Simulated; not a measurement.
# Calculated records

```
λ, α²F and ρ(T) of Mo2W in the C11b ordering
1.0
     3.13783    0.00000    0.00000
     0.00000    3.13783    0.00000
     1.56891    1.56891    4.70387
W Mo
1 2
Direct
  0.00000 0.00000 0.00000
  0.66668 0.66668 0.66663
  0.33332 0.33332 0.33337
# method: DFT PBEsol, scalar-relativistic, plane waves, PAW
# program: unnamed code
# settings of one run: cutoff 420 eV, 8×8×8 k-mesh, Methfessel-Paxton occupations, smearing width 0.2 eV, 12×12×12 scattering mesh, 2×2×2 q-mesh
# cost: 9 runs, 31 min in all on 4 threads of Arm Neoverse V1, shared host (the runs of this entry)
# notes: The structure was built from a prototype and need not be the compound’s stable phase. The program’s warnings: phonon interpolation lacks quadrupole term. No spin–orbit coupling, which matters for W. The structure is a hand-built model. In the run quoted no mode is imaginary at the wavevectors of the 2×2×2 mesh; wavevectors off that mesh are interpolated. Only scattering by harmonic phonons counts; impurities, grain boundaries and thermal expansion are left out. The structure was built by hand as an ordered model, and its stability against other phases was not tested.
# run: PBEsol, q 2×2×2, k 8×8×8, scattering 12×12×12
# coupling constant λ: 0.400
# log mean phonon energy ħω_log: 21.4 meV
# states at the Fermi level: 0.805 states/eV/spin/cell
# resistivity at 300 K: 6.49, 6.49, 6.12 μΩ cm (xx, yy, zz)
# Drude plasma energy: 7.89, 7.89, 8.19 eV (xx, yy, zz)
# resistivity times mean free path: 7.14, 7.14, 6.39 × 10⁻¹⁶ Ω m² (xx, yy, zz)
# Hall coefficient at 300 K: 17, 17, 18 (field along x, y, z) × 10⁻¹¹ m³/C
# change between its two finest scattering meshes: λ 1 %, resistivity at 300 K 5 %
# time of that run: 3 min
```

[Logs are printed without paths, hosts, clocks, repeated set-up lines and the standing remarks that a program may print on its own settings, such as how far it seeks lower states.]

[Hosts, paths, dates, database ids (printed as entryN), source tags and the programs' standing remarks are cut or masked in the printed files.]
